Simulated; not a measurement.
**Resistivity from frozen vibrations: Ag(111) with 4 thermally displaced layers, 2x2**

Aim: the resistivity of Ag at 300 K from frozen thermal displacements between perfect leads. The measured value for the pure metal at this temperature is 1.629 µΩ cm (CRC Handbook of Chemistry and Physics, 84th ed., 2003, Electrical Resistivity of Pure Metals).

Calculated with an electronic-structure code; plane-wave DFT, PBE, PAW files; ballistic transport by layer matching (Landauer), zero bias; PAW set soft_1.

### 1. Set-up

The cell holds 40 atoms: 40 Ag. Its edges and angles: a = 5.779 Å, b = 5.779 Å, c = 23.651 Å, α = 93.5°, β = 86.5°, γ = 120.0°. It derives from Ag. Regions: lead, 24 atoms (24 Ag); scattering region, 16 atoms (16 Ag). The structure is stacked along c, and the current runs across the ab planes.

### 2. With 4 displaced layers

Each atom of 4 layers is moved at random, by amounts drawn from a normal law 0.0901 Å wide in each direction from the Debye model (225 K) at 300 K. The layers about the cell's end stay perfect and serve as the lead. Disorder leaves little or no symmetry, which makes such runs dear. Energies from -0.05 to 0.05 eV in steps of 0.05 eV are too few for the program's thermal sum, so it prints no conductance; for a metal the transmission near the Fermi level serves, at a fraction of the cost.

The input, input.yaml:

```yaml
crystal:
  lattice:
    - [5.7787594586, 0.0, 0.0]
    - [-2.8893797293, 5.0045524935, 0.0]
    - [1.4446898646, -0.8340920822, 23.5916866996]
  atoms:
    - { symbol: Ag, position: [0.9916666667, 0.0083333333, 0.05] }
    - { symbol: Ag, position: [0.9916666667, 0.5083333333, 0.05] }
    - { symbol: Ag, position: [0.4916666667, 0.0083333333, 0.05] }
    - { symbol: Ag, position: [0.4916666667, 0.5083333333, 0.05] }
    - { symbol: Ag, position: [0.1416666667, 0.3583333333, 0.15] }
    - { symbol: Ag, position: [0.1416666667, 0.8583333333, 0.15] }
    - { symbol: Ag, position: [0.6416666667, 0.3583333333, 0.15] }
    - { symbol: Ag, position: [0.6416666667, 0.8583333333, 0.15] }
    - { symbol: Ag, position: [0.2916666667, 0.2083333333, 0.25] }
    - { symbol: Ag, position: [0.2916666667, 0.7083333333, 0.25] }
    - { symbol: Ag, position: [0.7916666667, 0.2083333333, 0.25] }
    - { symbol: Ag, position: [0.7916666667, 0.7083333333, 0.25] }
    - { symbol: Ag, position: [0.9420301942, 0.0563625006, 0.352446005] }
    - { symbol: Ag, position: [0.9382498755, 0.5489189772, 0.3513810619] }
    - { symbol: Ag, position: [0.4709731479, 0.0749372134, 0.3473121815] }
    - { symbol: Ag, position: [0.4162983935, 0.5471378088, 0.3501578388] }
    - { symbol: Ag, position: [0.05423715, 0.4036009715, 0.445241417] }
    - { symbol: Ag, position: [0.0755505582, 0.8983328034, 0.4487919357] }
    - { symbol: Ag, position: [0.6075518629, 0.427021589, 0.4495090798] }
    - { symbol: Ag, position: [0.6067611607, 0.8965805014, 0.4513425437] }
    - { symbol: Ag, position: [0.2570736124, 0.2595527088, 0.5471603084] }
    - { symbol: Ag, position: [0.2230339266, 0.750232313, 0.5508410045] }
    - { symbol: Ag, position: [0.7241425126, 0.2544658466, 0.5493918623] }
    - { symbol: Ag, position: [0.7518060011, 0.7624244092, 0.5513572965] }
    - { symbol: Ag, position: [0.8798059904, 0.1064987343, 0.6529942849] }
    - { symbol: Ag, position: [0.9026547398, 0.5866280178, 0.6557822206] }
    - { symbol: Ag, position: [0.4195174665, 0.1225689041, 0.6510100514] }
    - { symbol: Ag, position: [0.3986495785, 0.63583229, 0.6574869331] }
    - { symbol: Ag, position: [0.0416666667, 0.4583333333, 0.75] }
    - { symbol: Ag, position: [0.0416666667, 0.9583333333, 0.75] }
    - { symbol: Ag, position: [0.5416666667, 0.4583333333, 0.75] }
    - { symbol: Ag, position: [0.5416666667, 0.9583333333, 0.75] }
    - { symbol: Ag, position: [0.1916666667, 0.3083333333, 0.85] }
    - { symbol: Ag, position: [0.1916666667, 0.8083333333, 0.85] }
    - { symbol: Ag, position: [0.6916666667, 0.3083333333, 0.85] }
    - { symbol: Ag, position: [0.6916666667, 0.8083333333, 0.85] }
    - { symbol: Ag, position: [0.8416666667, 0.1583333333, 0.95] }
    - { symbol: Ag, position: [0.8416666667, 0.6583333333, 0.95] }
    - { symbol: Ag, position: [0.3416666667, 0.1583333333, 0.95] }
    - { symbol: Ag, position: [0.3416666667, 0.6583333333, 0.95] }
kpoints:
  mp_grid: { grid: [4, 4, 1] }
hamiltonian:
  xc: pbe
  pseudopotentials: { kind: paw, paw: { folder: soft_1 } }
scf:
  occupations: { method: fermi_dirac, width: 0.1 }
output:
  transmission: { leads: [[0, 4]], kmesh: [8, 8], e_range: [-0.05, 0.05], de: 0.05 }
  write_potential: true
  write_density: true
  volumetric_format: npy
  elf: true
```

Started as:

```console
$ dft run input.yaml --threads 4 --pin off --max-ram 15360MiB --backend cpu --events-out ev --progress --plain --runs-dir out
```

Numbers of over 12 decimals in the logs are rounded to 6 here.

The log of the run:

```text
Engine: dft, x86_64-unknown-linux-gnu
Pseudopotentials: kind: paw
Pseudopotential: Ag, paw, valence charge 19, recommended cutoff 420 eV (normal), soft_1/Ag.paw
Functional definition: PBE
  parameter kappa = 0.804
  parameter beta = 0.066725
  exchange = pbe_x(kappa = kappa, mu = beta*pi^2/3)
  correlation = pbe_c(beta = beta)
Crystal: 40 atoms, lattice volume = 682.274 Å³
Basis set: ecut = 420 eV, 13363 PW (Γ)
Bands: 456, of which v1, the nominal top of the filled ones, is band 380 counted from 1 (379 counted from 0)
Symmetry: 1 space group operations
Space group: P1 (ITA 1), of the structure as read, at distance tolerance 8.8e-5 Å
k-points: 10 of 16 (time reversal used)
Non-local potential: Ag, projectors of the file, l = 0: 3, l = 1: 2, l = 2: 2, l = 3: 1
PAW form: soft (Blöchl's): semilocal exchange-correlation on the pseudo side does not see the compensation charge
PAW one-centre angular grid: Ag, 590 points (default); XC on 64 Gauss nodes
Initial density: superposition of atomic densities (chi_scale 0.1, normalization cell)
Initial wavefunctions: pseudopotential atomic-orbital guess
Functional: x = pbe(κ = 0.804, μ = 0.219515), c = pbe(β = 0.066725)
SCF iter   1: F=—  HF=-303632.266145 eV  |F-HF|=—  |Δ(HF+E_count)|=         —  Δρ=7.06e-2  dr2=3.63e1  ethr=3.10e-3  ⟨swp⟩=4.0  Hψ=13557  notcnv=0  defer=86
preconditioner: auto → Kerker (q_TF=auto, 2.778 Å⁻¹)  [metal: Δε(μ)=0.053 eV  Ē_g=10.266 eV  σ=0.100 eV  W_gap=0.13  n_scr=260 (ndim 8)  ℏωp=29.8 eV  f_vac=0.000  D(μ)=14.19/eV (n_scr^D=80)]
SCF iter   2: F=—  HF=-303623.712644 eV  |F-HF|=—  |Δ(HF+E_count)|=    8.55e0  Δρ=2.48e-2  dr2=4.52e0  ethr=3.10e-3  ⟨swp⟩=2.3  Hψ=7401  notcnv=0  defer=545
SCF iter   3: F=—  HF=-303622.574810 eV  |F-HF|=—  |Δ(HF+E_count)|=    1.14e0  Δρ=9.65e-3  dr2=5.25e-1  ethr=5.95e-4  ⟨swp⟩=2.2  Hψ=6362  notcnv=0  defer=545
SCF iter   4: F=—  HF=-303622.561928 eV  |F-HF|=—  |Δ(HF+E_count)|=   1.29e-2  Δρ=2.23e-3  dr2=2.03e-2  ethr=6.91e-5  ⟨swp⟩=2.6  Hψ=7454  notcnv=0  defer=540
SCF iter   5: F=—  HF=-303622.569033 eV  |F-HF|=—  |Δ(HF+E_count)|=   7.10e-3  Δρ=3.76e-4  dr2=1.11e-3  ethr=2.68e-6  ⟨swp⟩=2.0  Hψ=6223  notcnv=0  defer=540
SCF iter   6: F=—  HF=-303622.569427 eV  |F-HF|=—  |Δ(HF+E_count)|=   3.94e-4  Δρ=1.93e-4  dr2=5.08e-4  ethr=1.46e-7  ⟨swp⟩=2.0  Hψ=7796  notcnv=0  defer=540
SCF iter   7: F=—  HF=-303622.569452 eV  |F-HF|=—  |Δ(HF+E_count)|=   2.51e-5  Δρ=5.10e-5  dr2=3.02e-5  ethr=6.68e-8  ⟨swp⟩=2.1  Hψ=7339  notcnv=0  defer=540
SCF iter   8: F=—  HF=-303622.569628 eV  |F-HF|=—  |Δ(HF+E_count)|=   1.77e-4  Δρ=1.96e-5  dr2=5.81e-6  ethr=3.98e-9  ⟨swp⟩=1.4  Hψ=4442  notcnv=0  defer=540
SCF iter   9: F=—  HF=-303622.569628 eV  |F-HF|=—  |Δ(HF+E_count)|=   1.60e-7  Δρ=4.63e-6  dr2=7.41e-7  ethr=7.64e-10  ⟨swp⟩=2.6  Hψ=6833  notcnv=0  defer=540
SCF iter  10: F=—  HF=-303622.569628 eV  |F-HF|=—  |Δ(HF+E_count)|=   1.92e-9  Δρ=2.20e-6  dr2=1.27e-7  ethr=1.32e-11  ⟨swp⟩=7.6  Hψ=15966  notcnv=0
SCF iter  11: F=-303622.569628 eV  HF=-303622.569628 eV  |F-HF|=2.31e-8  |Δ(HF+E_count)|=   4.31e-9  Δρ=9.66e-7  dr2=2.45e-8  ethr=1.32e-11  ⟨swp⟩=2.0  Hψ=8399  notcnv=0
SCF 1 converged in 11 iterations: F = -303622.569628 eV  dr2 = 2.45e-8
  greatest PAW one-centre occupation: 1.001 electrons in one spin orbital (limit 2), on the Ag atom at site 28 (counted from 0), in its partial waves of l = 0
transmission: 108 of 1020 steps passed
transmission: 207 of 1020 steps passed
[...]
transmission: 1020 of 1020 steps passed
SCF converged after 11 iterations
Free energy (F): -303622.569628 eV
Harris-Foulkes:  -303622.569628 eV  (|F-HF|=2.31e-8)
Internal energy: -303622.139430 eV  (E = F + TS)
E sigma→0 (E₀):  -303622.354529 eV
Entropy (-TS):   -0.430199 eV (-10.755 meV/atom)
Fermi energy:    17.233460 eV
--- Per-component energies (eV) ---
  E_band       = -9461.906022
  E_kinetic    = 18720.830244
  E_local      = -83908.678438  (includes V_loc(G=0)·N_el)
  E_nonlocal   = 1267.576819
  E_hartree    = 41261.922544
  E_xc         = -6370.870512
  E_vxc        = -8064.966002  (∫ρ·V_xc dr)
  E_paw        = -158213.425375  (= ΣΔE_a)
  E_vpaw       = -20000.516824  (= ΣTr[D̂ρ^β])
  E_aug_tail   = 0.014997  (compensation charges beyond the density's cutoff)
  E_ewald      = -116379.509710
  E_smearing   = -0.430199  (= −TS)
  E_closure    = 0.000000  (closes the sum)
  Σ components = -303622.569628   (vs F -303622.569628, Δ=0.00e0)
--- Band table (eV; the first three rows and the last of 10) ---
  k-point 0: bands = [... 376 lower, 17.3775, 17.6845, 17.7171, 17.7322, 17.7672, 18.0140, 18.0418, 18.2292, ... 72 higher]
  k-point 1: bands = [... 376 lower, 16.8194, 16.8475, 16.9580, 17.0912, 17.1428, 17.2876, 17.5451, 17.7195, ... 72 higher]
  k-point 2: bands = [... 376 lower, 16.7768, 16.8060, 16.9636, 17.0074, 17.3101, 17.3615, 17.5803, 17.6420, ... 72 higher]
  k-point 9: bands = [... 376 lower, 16.8405, 16.8585, 16.8674, 16.8973, 17.5265, 17.5702, 17.6053, 17.6454, ... 72 higher]
--- Transmission ---
  basis      : 253 plane waves across, 30 finite elements along
  points     : 34, standing for a mesh of 8 x 8
  energies   : 3 from -0.050000 to 0.050000 eV about the Fermi level, 0.050000 eV apart; the leads are filled to 0.000000 eV, and channels, transmission and decay are at 0.000000 eV
  crystal 0  : Ag4, at the sites [0, 4], period 2.3592 Å, over 14.16 Å; its Hamiltonian steps by up to 8.5 meV
    offset         : up to 0.0000 Å between an atom of the period and one for which it stands
    channels       : 3.234375e0 a spin
    conductance    : none, the energies end too early or step too widely for 300 K: set another output.transmission.e_range or a lower de, or, where they end at an eighth of basis.ecutwfc, a higher one
  junction   : crystal 0 to crystal 0, 0.70 to 21.93 Å
    transmission   : 3.164992e0 a spin
    conductance    : none, the energies end too early or step too widely for 300 K: set another output.transmission.e_range or a lower de, or, where they end at an eighth of basis.ecutwfc, a higher one
```

It took 6.6 min on 4 threads of Intel Xeon Platinum 8259CL at 2.50GHz (Skylake/Cascade Lake), shared host; peak memory 6.1 GiB; 23 min of CPU time.

Reading the cycles: dr2 is the Hartree energy of the density residual (eV), the measure of convergence; HF is the Harris–Foulkes estimate of the energy, which meets the free energy F at convergence.

Numbers from this step:

```
free energy                                    : -303622.5696 eV
energy at zero smearing                        : -303622.3545 eV
Fermi energy                                   : 17.23 eV
cell area                                      : 28.92 Å²
transmission per spin nearest the Fermi level  : 3.165
open channels per spin nearest the Fermi level : 3.234
step of the lead's potential                   : 8.5 meV
```

Per spin. The transmission, zone mean stays at 3.16 for energy from -0.05 to 0.05 eV.

Per spin. The open channels, zone mean, lead stays at 3.23 for energy from -0.05 to 0.05 eV.

Transmission over k1 and k2. At 0.0000 eV from the Fermi level.

Ten even steps from '0' (2.80) to '9' (3.88):
```
19119111
11919111
11100111
99900099
11110011
11119191
11119119
91119111
```
Columns: k1 (b1) from -0.5 to 0.375; rows upwards: k2 (b2) from -0.5 to 0.375.

Open channels over k1 and k2. At 0.0000 eV from the Fermi level.

Ten even steps from '0' (3.00) to '9' (4.00):
```
09009000
00909000
00000000
99900099
00000000
00009090
00009009
90009000
```
Columns: k1 (b1) from -0.5 to 0.375; rows upwards: k2 (b2) from -0.5 to 0.375.

Valence density in the ca plane at fractional y = 0.547, with atoms of Ag within 0.2 Å of it. It is the smooth field of the valence electrons, not physical close to the nuclei.

Ten steps, logarithmic in the rise over the least value, from '0' (0 e/Å³) to '9' (19 e/Å³), each cell a mean:
```
00000000014899731111100000000147875212332100
10000110013798631111000000000158996311110000
21001221102466421122100000000136885210100000
21112443100122111355420011100013553112221000
21112443100000001466531112110001111124653100
11001232100121101356521112110000000136875210
00000111012455311234310011100001111135775210
00000000014788520011100000000013442113554100
00000000015899730000000000000135774211221000
10001111013788620000000000000136875210100000
21012332111455311111100000000025764211110000
31112443100122111233210011100012332113442100
21012342100111111355310112210001111125775200
10001121001344211355310112210001211136886310
00000000013787521233210011110024542125775200
```
Columns run along c (16.0 Å, from fractional 0.16 to 0.84 of the cell), rows up along a (5.8 Å). Atoms in or near the plane, at fractional coordinates: Ag at (0.35, 0.94), Ag at (0.35, 0.42), Ag at (0.66, 0.90).

ELF in the ca plane at fractional y = 0.547, with atoms of Ag within 0.2 Å of it. It is the smooth field of the valence electrons, not physical close to the nuclei.

Ten even steps from '0' (0.15) to '9' (0.78), each cell a mean:
```
00000000003698510000000000000025653101221000
00000000002577410000000000000036974100000000
00000110000344200011000000000024653100000000
10001331000011000133200000000002331000110000
10001332000000000244310000000000000002442000
00000111000000000244310000000000000014554100
00000000001333100022100000000000000014554100
00000000002576310000000000000002321002332000
00000000003698410000000000000014543000110000
00000000002576410000000000000024653100000000
10001221000233200000000000000013543000000000
10001332000000000122100000000001221001221000
00001221000000000243200001100000000013553100
00000000000232100233200001100000000014654100
00000000002465310012100000000012321013553100
```
Columns run along c (16.0 Å, from fractional 0.16 to 0.84 of the cell), rows up along a (5.8 Å). Atoms in or near the plane, at fractional coordinates: Ag at (0.35, 0.94), Ag at (0.35, 0.42), Ag at (0.66, 0.90).

Electrostatic potential energy in the ca plane at fractional y = 0.547, with atoms of Ag within 0.2 Å of it. With pseudopotentials it is smooth inside the atoms' cores, unlike the true potential.

Values in eV, 8 rows by 16 columns, each cell a mean:
```
19 19 18 10  0  0 17 18 20 18 17 -5 -3 14 11 19
14 13  8 17  1 10  9 10 19 17 18 -3 -1 17 17 19
14 11  2 18 17 18 -2 -3 17 14 19 16 16  3 -3 18
19 19 16 15 -3 11 10  8 18 16 19 15 16  0 -8 16
19 19 18  9  0  1 19 19 20 19 18 -4  0 14 10 19
14 13  7 15 -4  9 16 18 19 18 18 -4 -2 17 17 19
14 11  3 18 15 17  1  6 17 12 19 14 14  3 -3 18
19 19 16 14 -6  8  6  8 18 14 18  7 11  0 -8 16
```
Columns run along c (16.0 Å, from fractional 0.16 to 0.84 of the cell; values clipped at the 3rd and 97th percentile), rows up along a (5.8 Å). Atoms in or near the plane, at fractional coordinates: Ag at (0.35, 0.94), Ag at (0.35, 0.42), Ag at (0.66, 0.90).

Over the solved energies the transmission per spin lies between 3.16 and 3.17, out of 3.23 channels of the lead on average (up to 3.23).

[end of part 1 of 2]

[Logs are printed without paths, hosts, clocks, repeated set-up lines and the standing remarks that a program may print on its own settings, such as how far it seeks lower states.]

[Hosts, paths, dates, database ids (printed as entryN), source tags and the programs' standing remarks are cut or masked in the printed files.]
